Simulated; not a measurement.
# Stack of W2CO2 MXene under W2COF MXene, shifted by a third of the diagonal in a perpendicular field

Wanted: the out-of-plane response of the stack of W2CO2 MXene under W2COF MXene, shifted by a third of the diagonal. A positive field points along +c.

Program: an electronic-structure code. Level of theory: plane-wave DFT, PBE-D4, built-in PAW. Results are calculated unless marked as measured.

## (1) Set-up

The cell holds 10 atoms: 3 O, 4 W, 2 C and 1 F. Cell: a = 3.125 Å, b = 3.125 Å, c = 54.985 Å, α = 90.0°, β = 90.0°, γ = 120.0°. Regions: layer 1: W2CO2 MXene, 5 atoms (2 O, 2 W and 1 C); layer 2: W2COF MXene, 5 atoms (1 F, 2 W, 1 C and 1 O). Vacuum lies along c.

## (2) Relaxation

The starting cell is a guess, so the in-plane lattice and the atoms are relaxed first, with the slab cut off from its images along the normal.

Input file input.yaml:

```yaml
crystal:
  lattice:
    - [3.125408, 0.0, 0.0]
    - [-1.562704, 2.7066827252, 0.0]
    - [0.0, 0.0, 54.9853848345]
  atoms:
    - { symbol: O, position: [0.3333333333, 0.6666666667, 0.3910129949] }
    - { symbol: W, position: [0.6666666667, 0.3333333333, 0.4111818646] }
    - { symbol: C, position: [0.0, 0.0, 0.4336096921] }
    - { symbol: W, position: [0.3333333333, 0.6666666667, 0.4560375197] }
    - { symbol: O, position: [0.6666666667, 0.3333333333, 0.4762063894] }
    - { symbol: F, position: [0.6666666667, 0.3333333333, 0.527129012] }
    - { symbol: W, position: [0.0, 0.0, 0.5439624803], spin: 1.0 }
    - { symbol: C, position: [0.3333333333, 0.6666666667, 0.5663903079] }
    - { symbol: W, position: [0.6666666667, 0.3333333333, 0.5888181354], spin: 1.0 }
    - { symbol: O, position: [0.0, 0.0, 0.6089870051] }
  periodic: [true, true, false]
magnetization:
  spin_polarized: true
kpoints:
  mp_grid: { grid: [12, 12, 1] }
hamiltonian:
  xc: pbe
  dispersion: d4
scf:
  occupations: { method: fermi_dirac, width: 0.05 }
  convergence: { dr2_threshold: 1.0e-09 }
relax:
  f_tol: 0.004
  max_steps: 90
  cell: {}
output:
  write_potential: true
  write_density: true
  volumetric_format: npy
```

On the command line:

```sh
dft run input.yaml --threads 8 --pin off --max-ram 12288MiB --backend cpu --events-out ev --progress --plain --runs-dir out
```

Numbers of over 12 decimals in the logs are rounded to 6 here.

The log of the run:

```text
Warning: relax.cell: scf.convergence.dr2_threshold = 1e-9 eV is looser than the 2.0688635879e-10 eV advised for a relaxation that steers and ends on the stress (1e-10 eV for each atom of the cell: 10, times the square of relax.cell.stress_2d_tol = 0.05 N/m over 22.0 Å (the atoms' height at the walk's start and 5 Å past either face), 2.274e-2 GPa, over a crystal's default 0.05). What an SCF threshold leaves in a stress goes as its square root, and in the free energy as the threshold itself, and one threshold admits the most on a small cell: [figures from the program's tests cut] Set scf.convergence.dr2_threshold to 2.0688635879e-10 eV or tighter. [rest of the remark cut]
Engine: dft, x86_64-unknown-linux-gnu
Pseudopotentials: kind: paw
Pseudopotential: O, paw, valence charge 6, recommended cutoff 420 eV (normal), O.paw
Pseudopotential: W, paw, valence charge 14, recommended cutoff 420 eV (normal), W.paw
Pseudopotential: C, paw, valence charge 4, recommended cutoff 420 eV (normal), C.paw
Pseudopotential: F, paw, valence charge 7, recommended cutoff 420 eV (normal), F.paw
Functional definition: PBE
  parameter kappa = 0.804
  parameter beta = 0.066725
  exchange = pbe_x(kappa = kappa, mu = beta*pi^2/3)
  correlation = pbe_c(beta = beta)
Crystal: 10 atoms, lattice volume = 465.148 Å³
Basis set: ecut = 420 eV, 9015 PW (Γ), exchange–correlation on 48×48×750 points (8 copies of the dense FFT grid, shifted against one another)
Bands: 56, of which v1, the nominal top of the filled ones, is band 45 counted from 1 (44 counted from 0)
Symmetry: 6 space group operations
Space group: P3m1 (ITA 156), of the structure as read, at distance tolerance 7.7e-5 Å
Magnetic group: BNS 156.49 (UNI 1279), of the structure as read, at distance tolerance 7.7e-5 Å
k-points: 19 of 144 (time reversal used)
Non-local potential: O, projectors of the file, l = 0: 2, l = 1: 2, l = 2: 1
Non-local potential: W, projectors of the file, l = 0: 3, l = 1: 2, l = 2: 2, l = 3: 1
Non-local potential: C, projectors of the file, l = 0: 2, l = 1: 2, l = 2: 1
Non-local potential: F, projectors of the file, l = 0: 2, l = 1: 2, l = 2: 1
PAW form: soft (Blöchl's): semilocal exchange-correlation on the pseudo side does not see the compensation charge
PAW one-centre angular grid: O, 110 points (default); XC on 64 Gauss nodes
PAW one-centre angular grid: W, 590 points (default); XC on 64 Gauss nodes
PAW one-centre angular grid: C, 110 points (default); XC on 64 Gauss nodes
PAW one-centre angular grid: F, 110 points (default); XC on 64 Gauss nodes
Starting moments: Σ|m| = 2 μB on 2 of 10 sites
Initial wavefunctions: pseudopotential atomic-orbital guess
Functional: x = pbe(κ = 0.804, μ = 0.219515), c = pbe(β = 0.066725)
SCF iter   1: F=—  HF=-44559.874547 eV  |F-HF|=—  |Δ(HF+E_count)|=         —  Δρ=4.03e-2 (↑4.03e-2 ↓3.94e-2)  dr2=4.89e1  dr2_m=6.18e-2  M=1.258 μB ∫|m|=1.295 μB  β_m=0.30  ethr=3.10e-3  ⟨swp⟩=13.6  Hψ=14563  notcnv=0
Mixer restart at iter 1: flushing history
preconditioner: auto → LDOS  [metal: Δε(μ)=0.008 eV  Ē_g=10.612 eV  σ=0.050 eV  W_gap=0.04  n_scr=36 (ndim 8)  ℏωp=12.8 eV  f_vac=0.728  D(μ)=4.71/eV (n_scr^D=22)]
spin=Collinear: LDOS preconditioning applied to the charge; magnetization (m = ρ↑ − ρ↓) channel mixes plain (no charge-response kernel on spin).
SCF iter   2: F=—  HF=-44552.986495 eV  |F-HF|=—  |Δ(HF+E_count)|=    6.89e0  Δρ=2.17e-2 (↑2.17e-2 ↓2.11e-2)  dr2=1.51e1  dr2_m=3.55e-2  M=1.229 μB ∫|m|=1.279 μB  β_m=0.47  ethr=3.10e-3  ⟨swp⟩=4.8  Hψ=6010  notcnv=0  defer=57
SCF iter   3: F=—  HF=-44550.203678 eV  |F-HF|=—  |Δ(HF+E_count)|=    2.78e0  Δρ=5.54e-3 (↑5.54e-3 ↓5.25e-3)  dr2=2.32e0  dr2_m=7.18e-3  M=1.144 μB ∫|m|=1.199 μB  β_m=0.60  ethr=3.10e-3  ⟨swp⟩=4.9  Hψ=6372  notcnv=0  defer=51
SCF iter   4: F=—  HF=-44550.195276 eV  |F-HF|=—  |Δ(HF+E_count)|=   8.40e-3  Δρ=2.13e-3 (↑2.13e-3 ↓2.09e-3)  dr2=3.11e-1  dr2_m=2.50e-3  M=1.159 μB ∫|m|=1.202 μB  β_m=0.80  ethr=2.61e-3  ⟨swp⟩=2.4  Hψ=2659  notcnv=0  defer=48
SCF iter   5: F=—  HF=-44550.208198 eV  |F-HF|=—  |Δ(HF+E_count)|=   1.29e-2  Δρ=6.86e-4 (↑6.86e-4 ↓5.75e-4)  dr2=1.25e-2  dr2_m=5.46e-4  M=1.165 μB ∫|m|=1.199 μB  β_m=0.80  ethr=3.49e-4  ⟨swp⟩=3.5  Hψ=4046  notcnv=0  defer=49
SCF iter   6: F=—  HF=-44550.211902 eV  |F-HF|=—  |Δ(HF+E_count)|=         —  Δρ=4.85e-4 (↑4.85e-4 ↓4.67e-4)  dr2=7.06e-3  dr2_m=7.27e-4  M=1.173 μB ∫|m|=1.204 μB  β_m=0.80  ethr=1.40e-5  ⟨swp⟩=3.6  Hψ=5197  notcnv=0  defer=48
SCF iter   7: F=—  HF=-44550.212187 eV  |F-HF|=—  |Δ(HF+E_count)|=   2.86e-4  Δρ=2.49e-4 (↑2.49e-4 ↓2.33e-4)  dr2=3.83e-4  dr2_m=2.17e-4  M=1.185 μB ∫|m|=1.214 μB  β_m=0.90  ethr=7.94e-6  ⟨swp⟩=2.2  Hψ=2835  notcnv=0  defer=48
SCF iter   8: F=—  HF=-44550.212377 eV  |F-HF|=—  |Δ(HF+E_count)|=   1.90e-4  Δρ=9.72e-5 (↑9.72e-5 ↓9.46e-5)  dr2=7.23e-4  dr2_m=1.42e-5  M=1.195 μB ∫|m|=1.223 μB  β_m=0.90  ethr=4.30e-7  ⟨swp⟩=4.1  Hψ=5369  notcnv=0  defer=48
SCF iter   9: F=—  HF=-44550.212373 eV  |F-HF|=—  |Δ(HF+E_count)|=   4.48e-6  Δρ=4.39e-5 (↑4.39e-5 ↓4.37e-5)  dr2=3.47e-4  dr2_m=1.55e-6  M=1.198 μB ∫|m|=1.225 μB  β_m=0.86  ethr=4.30e-7  ⟨swp⟩=2.4  Hψ=2929  notcnv=0  defer=47
SCF iter  10: F=—  HF=-44550.212369 eV  |F-HF|=—  |Δ(HF+E_count)|=   4.01e-6  Δρ=1.64e-5 (↑1.50e-5 ↓1.64e-5)  dr2=4.55e-5  dr2_m=4.39e-8  M=1.198 μB ∫|m|=1.225 μB  β_m=0.88  ethr=3.90e-7  ⟨swp⟩=1.4  Hψ=2287  notcnv=0  defer=47
SCF iter  11: F=—  HF=-44550.212406 eV  |F-HF|=—  |Δ(HF+E_count)|=   3.67e-5  Δρ=8.21e-6 (↑7.61e-6 ↓8.21e-6)  dr2=1.25e-6  dr2_m=3.56e-8  M=1.198 μB ∫|m|=1.225 μB  β_m=0.87  ethr=5.11e-8  ⟨swp⟩=3.1  Hψ=4229  notcnv=0  defer=47
SCF iter  12: F=—  HF=-44550.212406 eV  |F-HF|=—  |Δ(HF+E_count)|=   2.78e-7  Δρ=4.12e-6 (↑4.12e-6 ↓2.99e-6)  dr2=2.67e-7  dr2_m=1.76e-8  M=1.198 μB ∫|m|=1.225 μB  β_m=0.85  ethr=1.41e-9  ⟨swp⟩=3.6  Hψ=5069  notcnv=0  defer=47
SCF iter  13: F=—  HF=-44550.212406 eV  |F-HF|=—  |Δ(HF+E_count)|=   1.19e-7  Δρ=1.44e-6 (↑1.34e-6 ↓1.44e-6)  dr2=2.37e-8  dr2_m=3.28e-9  M=1.198 μB ∫|m|=1.225 μB  β_m=0.79  ethr=3.00e-10  ⟨swp⟩=3.4  Hψ=4725  notcnv=0  defer=47
SCF iter  14: F=—  HF=-44550.212406 eV  |F-HF|=—  |Δ(HF+E_count)|=   5.79e-8  Δρ=8.10e-7 (↑7.37e-7 ↓8.10e-7)  dr2=5.15e-9  dr2_m=1.97e-9  M=1.198 μB ∫|m|=1.225 μB  β_m=0.89  ethr=2.66e-11  ⟨swp⟩=3.9  Hψ=5425  notcnv=0  defer=47
SCF iter  15: F=—  HF=-44550.212406 eV  |F-HF|=—  |Δ(HF+E_count)|=   5.17e-9  Δρ=6.97e-7 (↑6.97e-7 ↓5.82e-7)  dr2=2.41e-9  dr2_m=1.19e-9  M=1.198 μB ∫|m|=1.226 μB  β_m=0.95  ethr=5.78e-12  ⟨swp⟩=3.5  Hψ=5063  notcnv=0  defer=47
[...]
Initial wavefunctions: pseudopotential atomic-orbital guess (no wavefunctions were taken with the density)
iter 1 solved again at ethr=4.74e-7 eV; its pass at ethr=3.10e-3 eV (dr2=4.22e-4 eV) is discarded
SCF iter   1: F=—  HF=-44553.041098 eV  |F-HF|=—  |Δ(HF+E_count)|=         —  Δρ=1.02e-5 (↑1.02e-5 ↓1.02e-5)  dr2=3.48e-7  dr2_m=5.57e-11  M=-0.000 μB ∫|m|=0.000 μB  β_m=0.65  ethr=4.74e-7  ⟨swp⟩=7.0  Hψ=26338  notcnv=0
eigensolver tolerance schedule: the retry pair's looser diagonalisation over-reported the residual by 1212.71 of it (diagonalisation noise at 0.23 of the residual, at the tolerance the schedule requests for it); recorded, not acted on — ethr = c·dr2/N_el stays at c = 1.0e-1
preconditioner: auto → LDOS  [metal: Δε(μ)=0.033 eV  Ē_g=10.000 eV  σ=0.050 eV  W_gap=0.16  n_scr=32 (ndim 8)  ℏωp=13.0 eV  f_vac=0.739  D(μ)=2.47/eV (n_scr^D=16)]
spin=Collinear: LDOS preconditioning applied to the charge; magnetization (m = ρ↑ − ρ↓) channel mixes plain (no charge-response kernel on spin).
SCF iter   2: F=—  HF=-44553.040656 eV  |F-HF|=—  |Δ(HF+E_count)|=   4.42e-4  Δρ=4.28e-6 (↑4.28e-6 ↓4.28e-6)  dr2=3.55e-7  dr2_m=1.35e-11  M=-0.000 μB ∫|m|=0.000 μB  β_m=0.47  ethr=3.91e-10  ⟨swp⟩=6.5  Hψ=9047  notcnv=0
SCF iter   3: F=—  HF=-44553.040656 eV  |F-HF|=—  |Δ(HF+E_count)|=   2.16e-8  Δρ=2.46e-6 (↑2.46e-6 ↓2.45e-6)  dr2=2.50e-8  dr2_m=8.24e-12  M=-0.000 μB ∫|m|=0.000 μB  β_m=0.57  ethr=3.91e-10  ⟨swp⟩=2.5  Hψ=3079  notcnv=0
SCF iter   4: F=—  HF=-44553.040656 eV  |F-HF|=—  |Δ(HF+E_count)|=   2.30e-8  Δρ=9.43e-7 (↑9.27e-7 ↓9.43e-7)  dr2=3.37e-8  dr2_m=1.44e-12  M=-0.000 μB ∫|m|=0.000 μB  β_m=0.57  ethr=2.80e-11  ⟨swp⟩=3.9  Hψ=4905  notcnv=0
SCF iter   5: F=—  HF=-44553.040656 eV  |F-HF|=—  |Δ(HF+E_count)|=   5.47e-9  Δρ=2.05e-7 (↑1.89e-7 ↓2.05e-7)  dr2=6.79e-10  dr2_m=8.27e-13  M=-0.000 μB ∫|m|=0.000 μB  β_m=0.60  ethr=2.80e-11  ⟨swp⟩=2.5  Hψ=3159  notcnv=0
SCF iter   6: F=-44553.040656 eV  HF=-44553.040656 eV  |F-HF|=4.80e-10  |Δ(HF+E_count)|=  2.33e-10  Δρ=8.99e-8 (↑8.99e-8 ↓8.47e-8)  dr2=1.83e-10  dr2_m=1.40e-13  M=0.000 μB ∫|m|=0.000 μB  ethr=1.00e-12  ⟨swp⟩=15.1  Hψ=21054  notcnv=0
the starting moments were not kept: the SCF closed with an absolute magnetisation of 8.3e-7 μB, where they sum to 2 μB in size (2 sites). That is at most 0.1 of that sum. Measured as dr2_m measures the in/out step, that magnetisation stands 6.9e-14 eV from none, at or under the dr2_threshold of 1.0e-9 eV: it is no larger than a step whose dr2_m would equal this threshold.
SCF 10 converged in 6 iterations: F = -44553.040656 eV  dr2 = 1.83e-10
relax step  10: F+E_penalty+E_count = -44553.04065626 eV  Δ(F+E_penalty+E_count) = +1.888e-3 eV  max|allowed force component| = 1.241e-3 eV/Å  Δτ_max = 0.0000 Å  P = -0.021 N/m  Ω = 462.894 Å³  fix = [c, alpha, beta]  reactions: c -0.000 N/m  stress off target by 2.11e-2 N/m on what of the cell is left free  SCF on the basis re-selected at this cell (its energy is not comparable with the rows above)  (6 SCF iters)
basis re-selected at this cell: Δ(F+E_penalty+E_count) = +1.888e-3 eV, ΔP = -0.023 N/m vs the last step (what re-selecting the basis moved, of the pressure what is left beyond the Pulay correction that the steps carried, after the strain that the cell walked since its last selection, with what the two solves' SCF thresholds leave and, on support functions, any second-order correction that the steps lacked; it is no m [...]
WARN: The output density's exchange-correlation potential varies sharply where the density is thin. Do not read a vacuum level from v_tot or v_xc, or from such a field of the output density. On a cell that repeats whose density bears no net charge and no dipole along the vacuum's axis use v_es (v_loc + v_h of the components); under efield.dipole_correction with no amplitude use v_es + v_field, which holds any externa [...]
SCF converged after 6 iterations
Magnetization: 0.0000 μB (44.5000 up, 44.5000 down)
Absolute magnetization: 0.0000 μB (∫|ρ↑−ρ↓|, with the PAW one-centre terms)
Spin contamination: 0.0000 ħ² per cell (⟨S²⟩ above its minimum at these occupations)
Per-site moments (μB) at R_I (Å): [(1.5673318687509726e-8, 0.876206), (-6.456896630939755e-9, 0.869840), (8.074629570813801e-9, 0.869272), (-5.708578986802325e-9, 0.869272), (1.456029920130641e-8, 0.877151), (1.0962874277255996e-9, 0.961394), (1.315362827009446e-7, 0.829880), (-1.4968708705208553e-8, 0.829880), (-1.7464089383329152e-7, 0.868308), (7.961184034008689e-8, 0.868308)]
Free energy (F): -44553.040656 eV
Harris-Foulkes:  -44553.040656 eV  (|F-HF|=4.80e-10)
Internal energy: -44553.020478 eV  (E = F + TS)
E sigma→0 (E₀):  -44553.030567 eV
Entropy (-TS):   -0.020178 eV (-2.018 meV/atom)
Fermi energy:    -5.586450 eV
--- Per-component energies (eV) ---
  E_band       = -2513.337366
  E_kinetic    = 2720.525869
  E_local      = -778272.042796  (includes V_loc(G=0)·N_el)
  E_nonlocal   = 272.004822
  E_hartree    = 387456.241243
  E_xc         = -1466.887883
  E_vxc        = -1461.420823  (∫ρ·V_xc dr)
  E_paw        = -35121.669193  (= ΣΔE_a)
  E_vpaw       = -684.895614  (= ΣTr[D̂ρ^β])
  E_aug_tail   = 0.009097  (compensation charges beyond the density's cutoff)
  E_ewald      = 379861.636805
  E_disp       = -2.838443  (pairwise vdW)
  E_smearing   = -0.020178  (= −TS)
  E_closure    = -0.000000  (closes the sum)
  Σ components = -44553.040656   (vs F -44553.040656, Δ=0.00e0)
--- Forces (eV/Å), atoms counted from 1 ---
  atom   1  O      0.00000000    -0.00000000     0.00004110
  atom   2  W     -0.00000000     0.00000000     0.00017244
  atom   3  C     -0.00000000     0.00000000    -0.00043957
  atom   4  W      0.00000000    -0.00000000     0.00124228
  atom   5  O     -0.00000000     0.00000000    -0.00104913
  atom   6  F     -0.00000000     0.00000000     0.00017987
  atom   7  W     -0.00000000     0.00000000     0.00029986
  atom   8  C      0.00000000    -0.00000000     0.00005630
  atom   9  W      0.00000000    -0.00000000    -0.00036382
  atom  10  O     -0.00000000     0.00000000    -0.00012751
  max |Σ_I F_I| component: 1.18e-5 eV/Å
--- 2D stress c σ (N/m, compression-positive) ---
       -0.021124       0.000000      -0.000000
        0.000000      -0.021124       0.000000
       -0.000000       0.000000      -0.000000
  P = ½ c Tr σ = -0.0211 N/m
--- Band table (eV; the first three rows and the last of 38) ---
  k-point 0 ↑: bands = [... 41 lower, -8.2582, -8.2051, -8.2051, -6.3714, -6.3508, -4.8623, -4.8623, -4.7692, ... 7 higher]
  k-point 1 ↑: bands = [... 41 lower, -8.0955, -7.7952, -7.5381, -6.4127, -6.2720, -4.7700, -4.7567, -4.7519, ... 7 higher]
  k-point 2 ↑: bands = [... 41 lower, -7.8156, -7.6635, -6.9010, -6.5200, -5.8708, -4.6520, -4.5897, -4.3779, ... 7 higher]
  k-point 18 ↓: bands = [... 41 lower, -7.0560, -6.5838, -6.3146, -6.2396, -6.2356, -4.6629, -3.7483, -3.7372, ... 7 higher]
  the weakly bound empty levels are not read free of the cell's end (no_gap_told)
--- Relaxed structure (9 steps of the walk, 9 accepted, 1 SCFs on fresh bases) ---
  F+E_penalty+E_count = -44553.04065626 eV   max|allowed force component| = 1.241e-3 eV/Å   (the final SCF, on the basis selected at the relaxed cell)
  cell:  # Å, volume = 462.8938 Å³
    - [3.117825, 0, 0]
    - [-1.558912, 2.700116, 0]
    - [0, 0, 54.9853848345]
  atoms:
    - { symbol: O, position: [0.333333, 0.666667, 0.391363] }
    - { symbol: W, position: [0.666667, 0.333333, 0.411872] }
    - { symbol: C, position: [-3.2394583338570274e-17, -2.352989127055908e-17, 0.431847] }
    - { symbol: W, position: [0.333333, 0.666667, 0.451774] }
    - { symbol: O, position: [0.666667, 0.333333, 0.472361] }
    - { symbol: F, position: [0.666667, 0.333333, 0.524661] }
    - { symbol: W, position: [-7.697982274086868e-18, -1.6473719537857183e-17, 0.551585] }
    - { symbol: C, position: [0.333333, 0.666667, 0.567925] }
    - { symbol: W, position: [0.666667, 0.333333, 0.590052] }
    - { symbol: O, position: [-2.53613600719156e-17, -2.15203989086651e-17, 0.609897] }
```

The job ended after 5.3 min (8 threads of Intel Xeon Platinum 8259CL at 2.50GHz (Skylake/Cascade Lake), shared host; peak memory 1.9 GiB; 35 min of CPU time).

Relaxation path:

```csv
step,energy less that of the first step (eV),largest force component (eV/Å),volume (Å³)
1,0.0000,7.7464,465.15
2,-2.2965,5.0200,458.17
3,-2.5001,4.0470,461.98
4,-2.8057,0.6118,466.98
5,-2.8260,0.2601,463.41
6,-2.8298,0.0792,462.66
7,-2.8301,0.0200,462.86
8,-2.8301,0.0149,462.88
9,-2.8301,0.0011,462.89
10*,-2.8282,0.0012,462.89
```

Relaxation steps marked * repeat the geometry before them on a plane-wave basis chosen anew for their cell, so energy and pressure can jump there.

The run keeps the 6 symmetry operations that it works with, so distortions that break them were not tested.

```csv
cell as run,before,after,change
a (Å),3.125,3.118,-0.2 %
b (Å),3.125,3.118,-0.2 %
```

The atoms that moved most (Å, along periodic axes as changes of fractional coordinates times the final cell, across vacuum about the mean position):

```csv
atom,dx,dy,dz,length
W7,0.000,0.000,0.419,0.419
W4,0.000,0.000,-0.234,0.234
O5,0.000,0.000,-0.211,0.211
F6,0.000,0.000,-0.136,0.136
C3,0.000,0.000,-0.097,0.097
C8,0.000,0.000,0.084,0.084
W9,0.000,0.000,0.068,0.068
O10,0.000,0.000,0.050,0.050
```

This step gave:

| Item | Value |
| --- | --- |
| energy at zero smearing | -44553.0306 eV |

The lattice constant a goes from 3.125 to 3.118 Å.

(Part 1 of 4 ends here.)

[Logs are printed without paths, hosts, clocks, repeated set-up lines and the standing remarks that a program may print on its own settings, such as how far it seeks lower states.]

[Hosts, paths, dates, database ids (printed as entryN), source tags and the programs' standing remarks are cut or masked in the printed files.]

[Maps of the electrostatic potential energy from the program leave out the sawtooth potential of an applied field or a dipole correction, so their vacuum need not be flat; planar profiles and work functions include it.]
